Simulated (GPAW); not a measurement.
# 1 ML Cr on Ta(001), 3 substrate layers: exchange couplings by hand from total energies

Can a spin model with one coupling foretell the energy of a further order of 1 ML Cr on Ta(001), 3 substrate layers?

Program: GPAW 26.7.0. Level of theory: PBE; plane waves with GPAW's PAW setups, scalar-relativistic. Results are calculated unless marked as measured.

### Step 1. The starting structure

The cell holds 4 atoms: 3 Ta and 1 Cr. Cell: a = 3.303 Å, b = 3.303 Å, c = 18.678 Å, α = 90.0°, β = 90.0°, γ = 90.0°. pseudomorphic film on the substrate's lattice, hard-sphere layer spacings, unrelaxed, 14 A of vacuum. Vacuum lies along c.

As a file:

```cif
data_structure
_symmetry_space_group_name_H-M 'P 1'
_symmetry_Int_Tables_number 1
_cell_length_a 3.3026
_cell_length_b 3.3026
_cell_length_c 18.6777
_cell_angle_alpha 90.000
_cell_angle_beta 90.000
_cell_angle_gamma 90.000
_cell_volume 203.72
loop_
_atom_site_label
_atom_site_type_symbol
_atom_site_fract_x
_atom_site_fract_y
_atom_site_fract_z
_atom_site_occupancy
Ta1 Ta 0.00000 0.00000 0.37478 1
Ta2 Ta 0.50000 0.50000 0.46319 1
Ta3 Ta 0.00000 0.00000 0.55160 1
Cr4 Cr 0.50000 0.50000 0.62522 1
```

### Step 2. The parallel order

All energies count from this run.

The input, order1.py:

```python
import json
import numpy as np
from ase import Atoms
from ase.parallel import paropen, parprint
from gpaw import GPAW

atoms = Atoms(['Ta', 'Ta', 'Ta', 'Cr'],
    cell=[[3.30256, 0.0, 0.0],
         [0.0, 3.30256, 0.0],
         [0.0, 0.0, 18.677668]],
    scaled_positions=[[0.0, 0.0, 0.374779],
         [0.5, 0.5, 0.463188],
         [0.0, 0.0, 0.551598],
         [0.5, 0.5, 0.625221]],
    pbc=True,
    magmoms=[0.0, 0.0, 0.0, 2.5])
atoms.calc = GPAW(mode={'name': 'pw', 'ecut': 500},
    xc='PBE',
    kpts={'size': (10, 10, 1), 'gamma': True},
    occupations={'name': 'fermi-dirac', 'width': 0.05},
    convergence={'density': 1e-05, 'energy': 1e-05},
    maxiter=250,
    symmetry={'tolerance': 1e-4},
    txt='order1.txt')
e = atoms.get_potential_energy(force_consistent=True)
res = {'free_energy': e, 'energy_sigma0': atoms.get_potential_energy(), 'fermi_energy': atoms.calc.get_fermi_level()}
res['moments'] = atoms.get_magnetic_moments().tolist()
res['total'] = atoms.get_magnetic_moment()
parprint('site moments (muB):', np.round(res['moments'], 3))
parprint(f"total moment: {res['total']:.3f} muB")
parprint(f'free energy: {e:.6f} eV')
atoms.calc.write('order1.gpw')
with paropen('results.json', 'w') as f:
    json.dump(res, f)
```

On the command line:

```
$ OMP_NUM_THREADS=1 mpirun -n 4 gpaw python order1.py > order1.log
```

What it wrote:

```text
site moments (muB): [ 0.121  0.011 -0.35   2.593]
total moment: 2.730 muB
free energy: -35.175970 eV

--- order1.txt ---
Input parameters:
  mode=PW(ecut=500),
  convergence={'density': 1e-05, 'energy': 1e-05},
  kpts=MonkhorstPack(size=(10, 10, 1), gamma=True),
  maxiter=250,
  occupations=Occupations(name='fermi-dirac', width=0.05),
  symmetry=Symmetry(tolerance=0.0001),
  xc=XC(name='PBE')

[...]
|         17 |        -0.911 |     1.000 |        -0.462 |     1.000 |
[...]
|         26 |         2.609 |     0.000 |         3.171 |     0.000 |
|         27 |         2.811 |     0.000 |         3.245 |     0.000 |
|         28 |         2.811 |     0.000 |         3.245 |     0.000 |
|        ... |               |           |               |           |
|         32 |         5.058 |     0.000 |         5.219 |     0.000 |

No gap
No difference between direct/indirect transitions

[key lines of the parts left out:]
Free energy:     -35.175970
Converged in 26 steps
dipole moment: (-23.739952, -23.739952, 0.029834)  # |e|*Ang
Fermi level: 1.421
```

The job ended after 1.7 min (4 MPI ranks of Arm Neoverse V1, shared host; peak memory 1.1 GiB; 6.7 min of CPU time).

Spin moment in the augmentation sphere by atom:

```csv
atom,spin moment in the augmentation sphere (μB)
Ta1,0.12
Ta2,0.01
Ta3,-0.35
Cr4,2.59
```

Numbers from this step:

| Item | Value |
| --- | --- |
| magnetization | 2.730 μB |
| final state | ferromagnetic |

After 26 cycles the largest moment stands at 2.59 μB.

### Step 3. The orders used for the fit

The other orders were run with the same settings, on meshes that hold the same points. Free energies (smearing 0.05 eV, its entropy term included) are divided by the number of Cr atoms; q is in fractions of the reciprocal vectors of the first run's cell.

```csv
order,atoms,mesh,free energy (eV),eV per Cr,largest moment (μB)
F +,4,10×10×1,-35.1760,-35.1760,2.59
"AF q=(0,1/2,0) +-",8,10×5×1,-70.2644,-35.1322,2.74
```

### Step 4. Counting neighbours

With E = −Σ J e_i·e_j over ordered pairs of unit vectors, turning a neighbour from parallel to opposed costs 2J a Cr atom. So an order lies 2 Σ n J over the parallel one, n being the opposed neighbours in each shell.

```csv
shell,distance (Å),neighbours,"opposed in AF q=(0,1/2,0) +-","opposed in AF q=(1/2,1/2,0) +-"
J1,3.30,4,2,4
J2,4.67,4,4,0
```

Only J1 is kept.

### Step 5. Solving

```
2 × 2 × J1 = +43.77 meV    (AF q=(0,1/2,0) +-)
J1 = +10.94 meV
```

### Step 6. The test

The couplings now give the orders that were left out:

```
2 × 4 × (+10.94) = +87.52 meV    (AF q=(1/2,1/2,0) +-)
```

The runs themselves:

```csv
order,atoms,mesh,free energy (eV),eV per Cr,largest moment (μB),over the parallel order (meV),foretold (meV)
"AF q=(1/2,1/2,0) +-",8,5×10×1,-70.1796,-35.0898,2.78,+86.19,+87.52
```

### Step 7. Results

- J1 (Cr–Cr at 3.30 Å): 10.9 meV
- largest miss on the orders left out: 1.3 meV

**Reading.** The model misses the order left out by 1.3 meV, 1.5 % of the span of the orders, so it holds on this test. The first dropped shell that the test feels is J2 at 4.67 Å. The site moments spread by 6.7 % over the orders. In a metal couplings reach far, and the mesh was not tested. The couplings are effective ones: further shells with opposed neighbours are folded into them or show in the miss. No mean-field temperature is given: it needs a model that holds, an unfrustrated order and couplings in all three dimensions.

[Logs and program files are shortened in this print: banners, set-up blocks, solver, clock and traceback lines can be left out without a mark of their own.]

[Logs are printed without paths, hosts, clocks, repeated set-up lines and the standing remarks that a program may print on its own settings, such as how far it seeks lower states.]

[Hosts, paths, dates, database ids (printed as entryN), source tags and the programs' standing remarks are cut or masked in the printed files.]

[Where a cell is said to come from a database of computed structures, the database is the Materials Project.]
